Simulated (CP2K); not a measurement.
Consider cyanocyclopropane at its PBE geometry (Å).

```xyz
10

N     2.8002   -0.3582   -0.0798
C     1.6824   -0.2242    0.2251
C     0.3040   -0.0571    0.5896
C    -0.7821   -0.6469   -0.3046
C    -0.5893    0.8401   -0.2612
H     0.1196   -0.0630    1.6637
H    -0.4500   -1.1812   -1.1919
H    -1.6432   -1.0785    0.2017
H    -0.1265    1.3224   -1.1194
H    -1.3151    1.4466    0.2768
```

Method: CP2K XAS_TDP, all-electron GAPW, PBEh(45%), aug-cc-pVDZ, TDA, GW2X-corrected core level, no relativity.

Question: Predict the bright core excitations at the N K edge.

Leading lines: N1 400.94 eV. The leading line of an atom is its first one with 35 % of the strongest within 2.5 eV of its lowest line over the strength cut. Core ionisation energies at this level: N1 405.93 eV.

The first six lines of each atom with a strength over 0.0015:

| atom | energy (eV) | states | strength, one atom | above the computed threshold |
| --- | --- | --- | --- | --- |
| N1 (bonded to C) | 400.94 | 1 | 0.0542 |  |
|  | 401.28 | 1 | 0.0514 |  |
|  | 406.07 | 1 | 0.0041 | yes |
|  | 406.95 | 1 | 0.0053 | yes |
|  | 407.48 | 1 | 0.0024 | yes |
|  | 407.66 | 1 | 0.0023 | yes |

Lines are vertical, at one geometry, with no vibrational structure. GW2X ionisation energies and lines can be off by 1 to 2 eV either way, and a good line position may hide errors that cancel. These values hold no scalar relativity, about 0.2 eV for N 1s. Rydberg lines, and the discretised continuum above threshold, depend on the basis and the box.

Run time: 18 s on 2 threads of Arm Neoverse V1, shared host (CP2K, core-level spectrum, PBEh(45%), all-electron, C4H5N, 10 atoms, basis aug-cc-pVDZ).

[Banner, clock and machine lines of the logs are left out without a mark of their own.]

[Logs are printed without paths, hosts, clocks, repeated set-up lines and the standing remarks that a program may print on its own settings, such as how far it seeks lower states.]

[Hosts, paths, dates, database ids (printed as entryN), source tags and the programs' standing remarks are cut or masked in the printed files.]
